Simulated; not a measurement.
# What went wrong? (13,0) blue phosphorene nanotube (52 atoms)

Program: an electronic-structure code. The cell: 52 P.

Contents of input.yaml:

```yaml
crystal:
  lattice:
    - [23.81273, 0.0, 0.0]
    - [0.0, 23.70473, 0.0]
    - [0.0, 0.0, 5.68113]
  atoms:
    - { symbol: P, position: [0.80993, 0.49975, 0.33109] }
    - { symbol: P, position: [0.75073, 0.56272, 0.16921] }
    - { symbol: P, position: [0.77582, 0.64373, 0.33629] }
    - { symbol: P, position: [0.69352, 0.67339, 0.16515] }
    - { symbol: P, position: [0.80228, 0.57388, 0.83479] }
    - { symbol: P, position: [0.72895, 0.62009, 0.669] }
    - { symbol: P, position: [0.6769, 0.75688, 0.33031] }
    - { symbol: P, position: [0.59186, 0.74453, 0.16947] }
    - { symbol: P, position: [0.73318, 0.70845, 0.82848] }
    - { symbol: P, position: [0.64636, 0.71469, 0.66733] }
    - { symbol: P, position: [0.5384, 0.80886, 0.33636] }
    - { symbol: P, position: [0.46955, 0.75794, 0.17148] }
    - { symbol: P, position: [0.6103, 0.79137, 0.83206] }
    - { symbol: P, position: [0.53227, 0.75828, 0.66651] }
    - { symbol: P, position: [0.38891, 0.79207, 0.32787] }
    - { symbol: P, position: [0.35281, 0.71542, 0.16737] }
    - { symbol: P, position: [0.4635, 0.80964, 0.83577] }
    - { symbol: P, position: [0.40844, 0.74254, 0.66705] }
    [... 28 atom lines left out ...]
    - { symbol: P, position: [0.77666, 0.35351, 0.33279] }
    - { symbol: P, position: [0.75154, 0.43506, 0.1622] }
    - { symbol: P, position: [0.73284, 0.29292, 0.83319] }
    - { symbol: P, position: [0.73052, 0.37941, 0.66383] }
    - { symbol: P, position: [0.80123, 0.42492, 0.82948] }
    - { symbol: P, position: [0.7591, 0.49959, 0.6715] }
kpoints:
  mp_grid: { grid: [1, 1, 3] }
hamiltonian:
  xc: pbe
  dispersion: d3bj
scf:
  occupations: { method: methfessel_paxton, width: 2.0 }
  max_iter: 100
output:
  forces: true
```

The run is started by

```bash
$ dft run input.yaml --threads 8 --pin off --max-ram 15872MiB --backend cpu --events-out ev --progress --plain --runs-dir out
```

Numbers of over 12 decimals in the logs are rounded to 6 here.

The log of the run:

```text
band count auto-derived: 356 (N_el = 260.0; filled up to band 130; 182 by the electrons, moments and atoms)
Engine: dft, x86_64-unknown-linux-gnu
Pseudopotentials: kind: paw
Pseudopotential: P, paw, valence charge 5, recommended cutoff 420 eV (normal), P.paw
[... 5 lines on functional and potentials left out ...]
Crystal: 52 atoms, lattice volume = 3206.852 Å³
Basis set: ecut = 420 eV, 62683 PW (Γ), exchange–correlation on 320×320×80 points (8 copies of the dense FFT grid, shifted against one another)
Bands: 356, of which v1, the nominal top of the filled ones, is band 130 counted from 1 (129 counted from 0)
Symmetry: 1 space group operations
Space group: P1 (ITA 1), of the structure as read, at distance tolerance 1.5e-4 Å
k-points: 2 of 3 (time reversal used)
[... 3 lines on functional and potentials left out ...]
Initial density: superposition of atomic densities (neutral atoms: chi_scale 0, normalization atom), corrected by the library's trained network
Initial wavefunctions: pseudopotential atomic-orbital guess
Functional: x = pbe(κ = 0.804, μ = 0.219515), c = pbe(β = 0.066725)
SCF iter   1: F=—  HF=-39296.354238 eV  |F-HF|=—  |Δ(HF+E_count)|=         —  Δρ=3.20e-3  dr2=8.49e-1  ethr=1.77e-3  ⟨swp⟩=12.5  Hψ=5377  notcnv=0
preconditioner: auto → LDOS  [insulator: Δε(μ)=1.630 eV  Ē_g=12.445 eV  σ=2.000 eV  W_gap=0.63  n_scr=322 (ndim 8)  ℏωp=10.6 eV  f_vac=0.594  D(μ)=12.48/eV (n_scr^D=36)  ε∞_Penn≈1.7  β→1.0]
SCF iter   2: F=—  HF=-39296.339640 eV  |F-HF|=—  |Δ(HF+E_count)|=   1.46e-2  S|Δr|=    0.00e0  Δρ=2.33e-3  dr2=5.47e-1  ethr=3.27e-4  ⟨swp⟩=2.0  Hψ=1239  notcnv=0
SCF iter   3: F=—  HF=-39296.204698 eV  |F-HF|=—  |Δ(HF+E_count)|=   1.35e-1  S|Δr|=    0.00e0  Δρ=1.97e-4  dr2=3.51e-3  ethr=2.11e-4  ⟨swp⟩=3.0  Hψ=1195  notcnv=0
SCF iter   4: F=—  HF=-39296.205523 eV  |F-HF|=—  |Δ(HF+E_count)|=   8.25e-4  S|Δr|=    0.00e0  Δρ=6.70e-5  dr2=4.87e-4  ethr=1.35e-6  ⟨swp⟩=2.5  Hψ=1193  notcnv=0
SCF iter   5: F=—  HF=-39296.205488 eV  |F-HF|=—  |Δ(HF+E_count)|=   3.51e-5  S|Δr|=    0.00e0  Δρ=2.06e-5  dr2=1.56e-5  ethr=1.87e-7  ⟨swp⟩=3.0  Hψ=1290  notcnv=0
SCF iter   6: F=—  HF=-39296.205322 eV  |F-HF|=—  |Δ(HF+E_count)|=   1.66e-4  S|Δr|=    0.00e0  Δρ=6.00e-6  dr2=2.23e-6  ethr=6.02e-9  ⟨swp⟩=2.5  Hψ=1316  notcnv=0
SCF iter   7: F=—  HF=-39296.205322 eV  |F-HF|=—  |Δ(HF+E_count)|=   3.54e-7  S|Δr|=    0.00e0  Δρ=1.89e-6  dr2=2.79e-7  ethr=8.60e-10  ⟨swp⟩=3.0  Hψ=1440  notcnv=0
SCF iter   8: F=-39296.205322 eV  HF=-39296.205322 eV  |F-HF|=6.21e-9  |Δ(HF+E_count)|=   2.35e-8  S|Δr|=    0.00e0  Δρ=5.45e-7  dr2=1.34e-8  ethr=3.85e-11  ⟨swp⟩=4.0  Hψ=1510  notcnv=0
SCF 1 converged in 8 iterations: F = -39296.205322 eV  dr2 = 1.34e-8
[...]
SCF converged after 8 iterations
Stability not checked: this state was not tested for a lower state beside it, because cold or Methfessel-Paxton smearing, or corrected tetrahedra, fill the levels in a way that the test cannot read (fill_not_monotonic; see scf.lower_state_search)
Free energy (F): -39296.205322 eV
Harris-Foulkes:  -39296.205322 eV  (|F-HF|=6.21e-9)
Internal energy: -39309.928626 eV  (E = F + TS)
E sigma→0 (E₀):  -39299.636148 eV
Entropy (-TS):   13.723304 eV (263.910 meV/atom)
Fermi energy:    -0.967936 eV
Step filling:    the computed levels leave a gap of 1.7334 eV = 0.9 smearing widths at the electron count; against every level under it full and every level over it empty, smearing changes F+E_penalty+E_count by +6956.851 meV and its σ→0 estimate by +3526.025 meV
--- Per-component energies (eV) ---
  E_band       = -1929.336051
  E_kinetic    = 3614.494246
  E_local      = -49586.886830  (includes V_loc(G=0)·N_el)
  E_nonlocal   = 1767.374623
  E_hartree    = 22897.798606
  E_xc         = -3174.398847
  E_vxc        = -3127.934834  (∫ρ·V_xc dr)
  E_paw        = -29605.574502  (= ΣΔE_a)
  E_vpaw       = -391.977218  (= ΣTr[D̂ρ^β])
  E_aug_tail   = 0.000170  (compensation charges beyond the density's cutoff)
  E_ewald      = 14788.563014
  E_disp       = -11.299107  (pairwise vdW)
  E_smearing   = 13.723304  (= −TS)
  E_closure    = -0.000000  (closes the sum)
  Σ components = -39296.205322   (vs F -39296.205322, Δ=0.00e0)
--- Forces (eV/Å), atoms counted from 1 ---
  atom   1  P     -0.31875755    -0.08165692     0.21805846
  atom   2  P      0.24690399    -0.21156384    -0.31667446
  atom   3  P     -0.42382096     0.17745026     0.11692027
  atom   4  P      0.53193112    -0.05717530    -0.25649655
  atom   5  P     -0.30758057     0.10433103     0.20565704
  atom   6  P      0.33470100     0.31646047    -0.13017992
  atom   7  P     -0.09740485     0.06370748     0.38106866
  atom   8  P      0.25160082    -0.31885787    -0.39737907
  atom   9  P     -0.36134189    -0.47605339     0.27556238
  atom  10  P      0.47467687    -0.12640222    -0.27314954
  atom  11  P     -0.21953846     0.50671974     0.17247454
  atom  12  P     -0.21783143     0.13314956    -0.35959934
  atom  13  P      0.03018208     0.28257271     0.29168645
  atom  14  P     -0.21340388    -0.04770227     0.01481091
[...]
atom  51  P      0.39893737    -0.04004316     0.29545064
  atom  52  P      0.05313385     0.12934648    -0.43029345
  max |Σ_I F_I| component: 7.30e-6 eV/Å
```

Wall time 22 s (8 threads of Intel Xeon Platinum 8559C (Emerald Rapids), shared host); peak memory 8.3 GiB.

Reading the cycles: dr2 is the Hartree energy of the density residual (eV), the measure of convergence; HF is the Harris–Foulkes estimate of the energy, which meets the free energy F at convergence.

Against a sound run (Kohn-Sham DFT, PBE+D3(BJ), PAW (set soft_2), plane waves):

* r.m.s. difference of force components: 229.1 meV/Å
* longest difference of force vectors: 466.1 meV/Å
* force difference over r.m.s. force: 68.43 %

What is at fault here, and what would mend it?

A smearing of electronvolts: scf.occupations.method = "methfessel_paxton" and scf.occupations.width = 2.0.

The fix is to set scf.occupations.method back to "fermi_dirac" and set scf.occupations.width back to 0.05.

The run converged all the same, so the exit status doesn't show the fault.

[Logs are printed without paths, hosts, clocks, repeated set-up lines and the standing remarks that a program may print on its own settings, such as how far it seeks lower states.]

[Hosts, paths, dates, database ids (printed as entryN), source tags and the programs' standing remarks are cut or masked in the printed files.]
